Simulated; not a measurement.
Entries from a set of simulations; values are calculated unless marked as measured.

### 5-layer honeycomb AlN (AA') in a perpendicular field

The cell holds 10 atoms: 5 N and 5 Al. Cell: a = 3.244 Å, b = 3.244 Å, c = 26.510 Å, α = 90.0°, β = 90.0°, γ = 120.0°. Regions: layer 1: honeycomb AlN, 2 atoms (1 N and 1 Al); layer 2: honeycomb AlN, 2 atoms (1 N and 1 Al); layer 3: honeycomb AlN, 2 atoms (1 N and 1 Al); layer 4: honeycomb AlN, 2 atoms (1 N and 1 Al); layer 5: honeycomb AlN, 2 atoms (1 N and 1 Al). Vacuum lies along c.

```
method                                     : plane-wave DFT, PBE-D3(BJ), built-in PAW (and 1 further level or step)
program                                    : unnamed code
settings of one run                        : cutoff 420 eV, 18×18×1 k-mesh, smearing width 0.02585 eV, 5 layers, stack 5-layer honeycomb AlN (AA'), PAW set soft 2
cost                                       : 6 runs, 8.8 min in all on 2 threads of Arm Neoverse V1, shared host (the runs of this entry)
notes                                      : The program’s warnings: xc potential rough in thin density. Semilocal functionals give gaps that are too small, and excitons are not included.
gap without field                          : 3.49 eV
ionisation energy, upper face              : 5.31 eV
electron affinity, upper face              : 1.82 eV
equivalent conductor thickness, atoms held : 9.38 Å
```

The induced dipole equals that of a perfect conductor 9.38 Å thick, while the outer atoms lie 8.51 Å apart; an out-of-plane ε follows only once a thickness t is chosen, by 1 − 1/ε = 9.38 Å / t. The gap goes from 3.49 eV to 3.18 eV at 0.3 V/Å. In a field the lowest empty level of a wide-gap layer can be a state in the vacuum, whose place depends on the cell.

[Logs are printed without paths, hosts, clocks, repeated set-up lines and the standing remarks that a program may print on its own settings, such as how far it seeks lower states.]

[Hosts, paths, dates, database ids (printed as entryN), source tags and the programs' standing remarks are cut or masked in the printed files.]

[Maps of the electrostatic potential energy from the program leave out the sawtooth potential of an applied field or a dipole correction, so their vacuum need not be flat; planar profiles and work functions include it.]
